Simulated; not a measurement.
Computed results, one entry a study.

```cif
data_ni3pbc
_symmetry_space_group_name_H-M 'Pm-3m'
_symmetry_Int_Tables_number 221
_cell_length_a 3.9534
_cell_length_b 3.9534
_cell_length_c 3.9534
_cell_angle_alpha 90.000
_cell_angle_beta 90.000
_cell_angle_gamma 90.000
_cell_volume 61.79
loop_
_atom_site_label
_atom_site_type_symbol
_atom_site_symmetry_multiplicity
_atom_site_Wyckoff_symbol
_atom_site_fract_x
_atom_site_fract_y
_atom_site_fract_z
_atom_site_occupancy
Pb1 Pb 1 a 0.00000 0.00000 0.00000 1
Ni1 Ni 3 c 0.50000 0.50000 0.00000 1
C1 C 1 b 0.50000 0.50000 0.50000 1
_calc_subject 'Phonons of Ni3PbC antiperovskite'
_calc_method 'DFT PBE, scalar-relativistic, plane waves, PAW'
_calc_program 'unnamed code'
_calc_settings_of_one_run 'cutoff 420 eV, 6×6×6 k-mesh, Methfessel-Paxton occupations, smearing width 0.2 eV, 2×2×2 q-mesh'
_calc_cost '6 runs, 7.1 min in all on 4 threads of Arm Neoverse V1, shared host (the runs of this entry)'
_calc_notes 'The structure was built from a prototype and need not be the compound’s stable phase. The program’s warnings: eigensolver not converged and vibrations at or below zero. No spin–orbit coupling, which matters for Pb. The structure is a hand-built model. The structure was built by hand as an ordered model, and its stability against other phases was not tested.'
_calc_phonon_run_of_the_rows_without_a_label_of_their_own 'PBE, q 2×2×2, k 6×6×6'
_calc_softest_mode_on_the_q_mesh '-36.6 cm⁻¹ at q = (0.5, 0.5, 0.5)'
_calc_highest_frequency_solved_or_plainly_interpolated '578 cm⁻¹'
```

[Logs are printed without paths, hosts, clocks, repeated set-up lines and the standing remarks that a program may print on its own settings, such as how far it seeks lower states.]

[Hosts, paths, dates, database ids (printed as entryN), source tags and the programs' standing remarks are cut or masked in the printed files.]
